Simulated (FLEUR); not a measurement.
# CrAgO2: anisotropy and exchange couplings by force theorems

Aim: the anisotropy and exchange couplings of CrAgO2 from single passes in the potential of one collinear state.

Program: FLEUR MaX-R8.1. Level of theory: LDA (VWN); all-electron FLAPW, Dirac cores, scalar-relativistic bands. Results are calculated unless marked as measured.

## Step 1: Starting point

Symmetry: R-3m, No. 166, trigonal system. Conventional cell: a = 2.985 Å, b = 2.985 Å, c = 18.510 Å, α = 90.00°, β = 90.00°, γ = 120.00°. Cr has 6 O at 2.00 Å nearest. Nearest to Ag lie 2 O at 2.07 Å. Nearest to O lie 3 Cr at 2.00 Å and 1 Ag at 2.07 Å. Farther neighbours and most contacts between anions are not listed.

## Step 2: Reference state

The force theorems are single passes in this state's potential, so it has to be converged first.

No symmetry is used, so that later steps may turn the spins freely; k and −k are joined. inpgen writes inp.xml from crystal.txt; cutoffs, mixing, functional, smearing and local orbitals are then set in the file. The k list scf (kpts.xml, not shown) is a Γ-centred 8×8×8 mesh; where the ranks do not divide the number of points, some are split in two of half the weight.

inp.xml

```
<?xml version="1.0" encoding="UTF-8" standalone="no"?>
<fleurInput fleurInputVersion="0.39">
   <comment>
      CrAgO2
   </comment>
   <calculationSetup>
      <cutoffs Kmax="4.4" Gmax="13.2" GmaxXC="13.2" numbands="0"/>
      <scfLoop itmax="90" minDistance="0.00002" maxIterBroyd="15" imix="Anderson" alpha="0.05" precondParam="0.5" spinf="2.0" sdNocoIR="T"/>
      <coreElectrons ctail="F" frcor="F" kcrel="0" coretail_lmax="0"/>
      <xcFunctional name="vwn" relativisticCorrections="F"/>
      <magnetism jspins="2" l_noco="F" l_ss="F">
         <qss>0.0 0.0 0.0</qss>
         <mtNocoParams l_mperp="F" l_mtNocoPot="F" l_relaxSQA="F" mag_mixing_scheme="0" mix_RelaxWeightOffD="1.0" l_constrained="F" mix_constr="1.0"/>
         <sourceFreeMag l_sourceFree="F" l_scaleMag="F" mag_scale="1.0"/>
      </magnetism>
      <soc l_soc="F" theta="0.0" phi="0.0" spav="F"/>
      <expertModes spex="0" secvar="F"/>
      <geometryOptimization l_f="F" forcealpha="1.0" forcemix="BFGS" epsdisp="0.00001" epsforce="0.00001"/>
      <ldaU l_linMix="F" mixParam="0.05" spinf="1.0"/>
   </calculationSetup>
   <cell>
      <bzIntegration valenceElectrons="43.0" mode="hist" fermiSmearingEnergy="0.00293995">
         <kPointListSelection listName="scf"/>
         <xi:include xmlns:xi="http://www.w3.org/2001/XInclude" href="kpts.xml"> </xi:include>
      </bzIntegration>
      <xi:include xmlns:xi="http://www.w3.org/2001/XInclude" href="sym.xml"> </xi:include>
      <bulkLattice scale="1.0">
         <bravaisMatrix>
            <row-1>    2.8204162409654998     1.6283680759944910    11.6596101887819987</row-1>
            <row-2>   -2.8204162409654998     1.6283680759944910    11.6596101887819987</row-2>
            <row-3>    0.0000000000000000    -3.2567361518378037    11.6596101888008956</row-3>
         </bravaisMatrix>
      </bulkLattice>
   </cell>
   <atomSpecies>
      <species name="Chromium (3.001" element="Cr" atomicNumber="24">
         <mtSphere radius="2.35" gridPoints="1009" logIncrement="0.0123"/>
         <atomicCutoffs lmax="8" lnonsphr="6"/>
         <electronConfig flipSpins="F">
            <coreConfig>(1s1/2) (2s1/2) (2p1/2) (2p3/2)</coreConfig>
            <valenceConfig>(3s1/2) (3p1/2) (3p3/2) (4s1/2) (3d3/2) (3d5/2)</valenceConfig>
            <stateOccupation state="(4s1/2)" spinUp="0.5" spinDown="0.5"/>
            <stateOccupation state="(3d3/2)" spinUp="1.0005" spinDown="0.9995"/>
            <stateOccupation state="(3d5/2)" spinUp="3.0" spinDown="0.0"/>
         </electronConfig>
         <energyParameters s="4" p="4" d="3" f="4"/>
         <lo type="SCLO" l="0" n="3" eDeriv="0"/>
         <lo type="SCLO" l="1" n="3" eDeriv="0"/>
      </species>
      <species name="Silver (Ag)" element="Ag" atomicNumber="47">
         <mtSphere radius="2.49" gridPoints="1069" logIncrement="0.0123"/>
         <atomicCutoffs lmax="10" lnonsphr="8"/>
         <electronConfig flipSpins="F">
            <coreConfig>(1s1/2) (2s1/2) (2p1/2) (2p3/2) (3s1/2) (3p1/2) (3p3/2) (4s1/2) (3d3/2) (3d5/2)</coreConfig>
            <valenceConfig>(4p1/2) (4p3/2) (5s1/2) (4d3/2) (4d5/2)</valenceConfig>
            <stateOccupation state="(5s1/2)" spinUp="0.500000" spinDown="0.500000"/>
         </electronConfig>
         <energyParameters s="5" p="5" d="4" f="4"/>
         <lo type="SCLO" l="1" n="4" eDeriv="0"/>
      </species>
      <species name="Oxygen (O)" element="O" atomicNumber="8">
         <mtSphere radius="1.33" gridPoints="571" logIncrement="0.0185"/>
         <atomicCutoffs lmax="6" lnonsphr="4"/>
         <electronConfig flipSpins="F">
            <coreConfig>(1s1/2)</coreConfig>
            <valenceConfig>(2s1/2) (2p1/2) (2p3/2)</valenceConfig>
            <stateOccupation state="(2p1/2)" spinUp="0.666667" spinDown="0.666667"/>
            <stateOccupation state="(2p3/2)" spinUp="1.333333" spinDown="1.333333"/>
         </electronConfig>
         <energyParameters s="2" p="2" d="3" f="4"/>
      </species>
   </atomSpecies>
   <atomGroups>
      <atomGroup species="Chromium (3.001">
         <relPos label="                   1">1.000/2.000 1.000/2.000 1.000/2.000</relPos>
         <force calculate="T" relaxXYZ="TTT"/>
         <nocoParams  alpha="0.0" beta="0.0"/>
      </atomGroup>
      <atomGroup species="Silver (Ag)">
         <relPos label="                   2">.0000000000 .0000000000 .0000000000</relPos>
         <force calculate="T" relaxXYZ="TTT"/>
         <nocoParams  alpha="0.0" beta="0.0"/>
      </atomGroup>
      <atomGroup species="Oxygen (O)">
         <relPos label="                   3">.1119000000 .1119000000 .1119000000</relPos>
         <force calculate="T" relaxXYZ="TTT"/>
         <nocoParams  alpha="0.0" beta="0.0"/>
      </atomGroup>
      <atomGroup species="Oxygen (O)">
         <relPos label="                   4">-.1119000000 -.1119000000 -.1119000000</relPos>
         <force calculate="T" relaxXYZ="TTT"/>
         <nocoParams  alpha="0.0" beta="0.0"/>
      </atomGroup>
   </atomGroups>
   <output dos="F" band="F" slice="F">
      <bandDOS minEnergy="-.5*Htr" maxEnergy="0.5*Htr" sigma="0.015" storeEVData="T"/>
      <plotting iplot="0" polar="F">
         <plot TwoD="T" vec1="  1.0  0.0  0.0" vec2="  0.0  1.0  0.0" vec3="  0.0  0.0  1.0" zero="  0.0  0.0  0.0" file="plot"/>
      </plotting>
      <moessbauerParams electricFieldGradient="F" isomerShift="F" coreHyperfine="F" valenceHyperfine="F"/>
   </output>
</fleurInput>
```

crystal.txt

```
CrAgO2
&input film=F cartesian=F /
1.49250000000  0.86169527679  6.17000000000
-1.49250000000  0.86169527679  6.17000000000
0.00000000000  -1.72339055350  6.17000000001
1.8897261246
1.0 1.0 1.0

4
24 0.50000000000  0.50000000000  0.50000000000 : 3.001
47 0.00000000000  0.00000000000  0.00000000000
8 0.11190000000  0.11190000000  0.11190000000
8 0.88810000000  0.88810000000  0.88810000000

&kpt div1=8 div2=8 div3=8 gamma=T /
```

The run is started by

```console
$ OMP_NUM_THREADS=1 inpgen -f crystal.txt -nosym -noco > inpgen.log  # inp.xml is then edited as shown
$ OMP_NUM_THREADS=1 mpirun -n 4 fleur_MPI > fleur.log
```

What it wrote:

```text
Welcome to FLEUR        (www.flapw.de)
      MaX-Release 8.1          (www.max-centre.eu)

 ========== k-point set info ==========
 Selected k-point list: scf
 k-point list type: mesh
 0 x 0 x 0
 Number of k points: 260

 ------------Calculation Setup---------------------------
 Number of MPI-tasks      :            4
 Number of PE/node        :            4
 Number of OMP-threads    :            1
 k-points in parallel     :            4
 pe's per k-point         :            1
 No of k-point loops      :           65
 Eigenvalue solver        :       lapack
 Number of basis functions:          496
 Approximate size of matrices (H+S) per k-point:         0.007 GB
 --------------------------------------------------------
 Complex matrix made real
 Complex matrix made real
 Iteration:     1   Distance:      38.39214343 me/bohr^3
 Iteration:     2   Distance:      30.19740555 me/bohr^3
 Iteration:     3   Distance:      21.78033624 me/bohr^3
 Iteration:     4   Distance:      13.18398600 me/bohr^3
 Iteration:     5   Distance:      13.24030453 me/bohr^3
 Iteration:     6   Distance:      11.47578415 me/bohr^3
 Iteration:     7   Distance:       3.75537267 me/bohr^3
 Iteration:     8   Distance:       1.58516848 me/bohr^3
 Iteration:     9   Distance:       1.88962709 me/bohr^3
 Iteration:    10   Distance:       0.78606552 me/bohr^3
 Iteration:    11   Distance:       0.65762907 me/bohr^3
 Iteration:    12   Distance:       0.31020455 me/bohr^3
 Iteration:    13   Distance:       0.30501633 me/bohr^3
 Iteration:    14   Distance:       0.15460874 me/bohr^3
 Iteration:    15   Distance:       0.09329738 me/bohr^3
 Iteration:    16   Distance:       0.08661212 me/bohr^3
 Iteration:    17   Distance:       0.04724681 me/bohr^3
 Iteration:    18   Distance:       0.01243868 me/bohr^3
 Iteration:    19   Distance:       0.00523598 me/bohr^3
 Iteration:    20   Distance:       0.00822124 me/bohr^3
 Iteration:    21   Distance:       0.00303814 me/bohr^3
 Iteration:    22   Distance:       0.00081305 me/bohr^3
 Iteration:    23   Distance:       0.00063785 me/bohr^3
 Iteration:    24   Distance:       0.00017126 me/bohr^3
 Iteration:    25   Distance:       0.00002180 me/bohr^3
 Iteration:    26   Distance:       0.00002374 me/bohr^3
 Iteration:    27   Distance:       0.00000751 me/bohr^3

 ********************************************************************
 Run finished successfully
 Stop message:
   all done
 ********************************************************************

--- out.xml (last complete iteration) ---
<iteration numberForCurrentRun="   27" overallNumber="   27">
         [... left out ...]
         <bandgap value="0.3501600530" units="eV"/>
         <sumValenceSingleParticleEnergies value="-20.6735601462" units="Htr"/>
         <FermiEnergy value="0.3088949871" units="Htr"/>
         <valenceDensity>
            <mtCharges spin="1">
               <mtCharge atomType="1" total="7.8106507" s="1.1491660" p="3.2005142" d="3.3743358" f="0.0632348"/>
               <mtCharge atomType="2" total="7.9030392" s="0.2001693" p="3.1242509" d="4.5420343" f="0.0256189"/>
               <mtCharge atomType="3" total="2.0970488" s="0.6512838" p="1.4409092" d="0.0042562" f="0.0005149"/>
               <mtCharge atomType="4" total="2.0970488" s="0.6512838" p="1.4409092" d="0.0042562" f="0.0005149"/>
            </mtCharges>
            <mtCharges spin="2">
               <mtCharge atomType="1" total="5.0274807" s="1.1274025" p="3.1822978" d="0.6354606" f="0.0588681"/>
               <mtCharge atomType="2" total="7.8560439" s="0.1760600" p="3.1133313" d="4.5314855" f="0.0245176"/>
               <mtCharge atomType="3" total="2.1001637" s="0.6520566" p="1.4457584" d="0.0020831" f="0.0002231"/>
               <mtCharge atomType="4" total="2.1001637" s="0.6520566" p="1.4457584" d="0.0020831" f="0.0002231"/>
            </mtCharges>
            <spinDependentCharge spin="1" total="22.9979172" interstitial="3.0901297" mtSpheres="19.9077875"/>
            <spinDependentCharge spin="2" total="20.0020828" interstitial="2.9182309" mtSpheres="17.0838519"/>
            <totalCharge value="43.0000000000"/>
         </valenceDensity>
         [... left out ...]
         <allElectronCharges>
            <spinDependentCharge spin="1" total="44.9979172" interstitial="3.0905159" mtSpheres="41.9074013"/>
            <spinDependentCharge spin="2" total="42.0020828" interstitial="2.9186163" mtSpheres="39.0834665"/>
            <totalCharge value="87.0000000016"/>
         </allElectronCharges>
         <magneticMomentsInMTSpheres units="muBohr">
            <globalMagMoment atomType="1" vec="0.00000   0.00000   2.78317"/>
            <localMagMoment atomType="1" vec="0.00000   0.00000   2.78317"/>
            <globalMagMoment atomType="2" vec="0.00000   0.00000   0.04699"/>
            <localMagMoment atomType="2" vec="0.00000   0.00000   0.04699"/>
            <globalMagMoment atomType="3" vec="0.00000   0.00000  -0.00311"/>
            <localMagMoment atomType="3" vec="0.00000   0.00000  -0.00311"/>
            <globalMagMoment atomType="4" vec="0.00000   0.00000  -0.00311"/>
            <localMagMoment atomType="4" vec="0.00000   0.00000  -0.00311"/>
         </magneticMomentsInMTSpheres>
         <moessbauerParams unitsHFF="kG" unitsIS="e/bohr^3" unitsEFG="Htr/bohr^2">
         </moessbauerParams>
         <totalEnergy value="    -6510.9904116589" units="Htr">
            <sumOfEigenvalues value="    -3862.3039803106">
               <coreElectrons value="-3841.6304201644"/>
               <valenceElectrons value="-20.6735601462"/>
            </sumOfEigenvalues>
            <densityCoulombPotentialIntegral value="-10353.8695725832"/>
            <densityEffectivePotentialIntegral value="-10628.6970693116"/>
            <chargeDenXCDenIntegral value="-207.4636386888"/>
            <FockExchangeEnergyValence value="0.0000000000"/>
            <FockExchangeEnergyCore value="0.0000000000"/>
            <atomTypeDependentContributions atomType="1">
               <electronNucleiInteractionDifferentMTs value="1248.8665445944"/>
               <MadelungTerm value="-8.9751898603"/>
            </atomTypeDependentContributions>
            <atomTypeDependentContributions atomType="2">
               <electronNucleiInteractionDifferentMTs value="6434.3316351986"/>
               <MadelungTerm value="-19.1026324469"/>
            </atomTypeDependentContributions>
            <atomTypeDependentContributions atomType="3">
               <electronNucleiInteractionDifferentMTs value="85.0803788478"/>
               <MadelungTerm value="-5.7741579418"/>
            </atomTypeDependentContributions>
            <atomTypeDependentContributions atomType="4">
               <electronNucleiInteractionDifferentMTs value="85.0803788478"/>
               <MadelungTerm value="-5.7741579418"/>
            </atomTypeDependentContributions>
            <tkbTimesEntropy value="0.0000743790"/>
            <freeEnergy value="-6510.9904860379"/>
            <extrapolationTo0K value="-6510.9904488484"/>
         </totalEnergy>
         <densityConvergence units="me/bohr^3">
            <chargeDensity spin="1" distance="0.0000056246"/>
            <chargeDensity spin="2" distance="0.0000031795"/>
            <overallChargeDensity distance="0.0000051977"/>
            <spinDensity distance="0.0000075149"/>
         </densityConvergence>
      </iteration>
```

Run time: 12 min. Hardware: 4 MPI ranks of Arm Neoverse V1, shared host; peak memory 1.1 GiB; 49 min of CPU time.

Spin moment in the muffin-tin sphere by atom:

```
atom  spin moment in the muffin-tin sphere (μB)
 Cr1                                       2.78
 Ag2                                       0.05
  O3                                       0.00
  O4                                       0.00
```

Read from the output:

| Property | Result |
| --- | --- |
| free energy | -177173.0770 eV |
| program's band gap on this mesh (in a metal only a level spacing) | 0.3502 eV |
| magnetization | 2.996 μB |
| final state | ferromagnetic |

After 27 cycles the largest moment stands at 2.78 μB.

## Step 3: Energy against the direction of the moments

Anisotropy is a small difference, so it is taken from sums over occupied states at a frozen potential, where most errors cancel.

One pass with spin–orbit coupling for each direction, from the saved density. Inversion lets half of the mesh serve, which the program's warning doesn't know. The k list mae (kpts.xml, not shown) is a Γ-centred 14×14×14 mesh.

Changes to inp.xml since step 2:

```diff
@@ -6,4 +6,4 @@
    <calculationSetup>
-      <cutoffs Kmax="4.4" Gmax="13.2" GmaxXC="13.2" numbands="0"/>
-      <scfLoop itmax="90" minDistance="0.00002" maxIterBroyd="15" imix="Anderson" alpha="0.05" precondParam="0.5" spinf="2.0" sdNocoIR="T"/>
+      <cutoffs Kmax="4.4" Gmax="13.2" GmaxXC="13.2" numbands="139"/>
+      <scfLoop itmax="1" minDistance="0.00002" maxIterBroyd="15" imix="Anderson" alpha="0.05" precondParam="0.5" spinf="2.0" sdNocoIR="T"/>
       <coreElectrons ctail="F" frcor="F" kcrel="0" coretail_lmax="0"/>
@@ -15,3 +15,3 @@
       </magnetism>
-      <soc l_soc="F" theta="0.0" phi="0.0" spav="F"/>
+      <soc l_soc="T" theta="0.0" phi="0.0" spav="F"/>
       <expertModes spex="0" secvar="F"/>
@@ -22,3 +22,3 @@
       <bzIntegration valenceElectrons="43.0" mode="hist" fermiSmearingEnergy="0.00293995">
-         <kPointListSelection listName="scf"/>
+         <kPointListSelection listName="mae"/>
          <xi:include xmlns:xi="http://www.w3.org/2001/XInclude" href="kpts.xml"> </xi:include>
@@ -101,2 +101,5 @@
    </output>
+   <forceTheorem>
+      <MAE theta="0.0 1.5707963 1.5707963" phi="0.0 -0.0 0.5235988"/>
+   </forceTheorem>
 </fleurInput>
```

The run is started by

```console
$ OMP_NUM_THREADS=1 mpirun -n 4 fleur_MPI -warn_only > fleur.log
```

What it wrote:

```text
[banner, memory and clock lines left out]
Welcome to FLEUR        (www.flapw.de)
      MaX-Release 8.1          (www.max-centre.eu)
************FLEUR-Warning*****************
Error message: k-point set is not compatible to missing time-reversal symmetry in calculation.
Error occurred in subroutine: gen_bz
Error from PE:0/4
Other PEs with error messages:
     1-k-point set is not compatible to missing time-reversal symmetry in calculation.
     2-k-point set is not compatible to missing time-reversal symmetry in calculation.
     3-k-point set is not compatible to missing time-reversal symmetry in calculation.
*****************************************

 ========== k-point set info ==========
 Selected k-point list: mae
 k-point list type: mesh
 0 x 0 x 0
 Number of k points: 1376

************FLEUR-Warning*****************
Error message: k-point set is not compatible to missing time-reversal symmetry in calculation.
Error occurred in subroutine: gen_bz
Error from PE:1/4
Other PEs with error messages:
     2-k-point set is not compatible to missing time-reversal symmetry in calculation.
*****************************************
 [... set-up left out ...]
 ********************************************************************
 Run finished successfully
 Stop message:
   Forcetheorem MAE
 ********************************************************************

--- out.xml (force theorem) ---
<Forcetheorem_MAE Angles="3" units="Htr">
            <Angle theta="0.0000000" phi="0.0000000" ev-sum="-20.679193653"/>
            <Angle theta="1.5707963" phi="0.0000000" ev-sum="-20.679193777"/>
            <Angle theta="1.5707963" phi="0.5235988" ev-sum="-20.679193776"/>
         </Forcetheorem_MAE>
```

It took 12 min on 4 MPI ranks; peak memory 6.3 GiB.

Anisotropy energies, by row:

```
 axis      x    y  z  band energy less the first axis' (meV a cell)
[001]      0    0  1                                              0
[100]      1    0  0                                      -0.003374
[210]  0.866  0.5  0                                      -0.003347
```

Indices are those of the standard conventional cell; x, y, z give the same directions in the axes of the input.

(Part 1 of 2 ends here.)

[Logs and program files are shortened in this print: banners, set-up blocks, solver, clock and traceback lines can be left out without a mark of their own.]

[Logs are printed without paths, hosts, clocks, repeated set-up lines and the standing remarks that a program may print on its own settings, such as how far it seeks lower states.]

[Hosts, paths, dates, database ids (printed as entryN), source tags and the programs' standing remarks are cut or masked in the printed files.]

[Where a cell is said to come from a database of computed structures, the database is the Materials Project.]
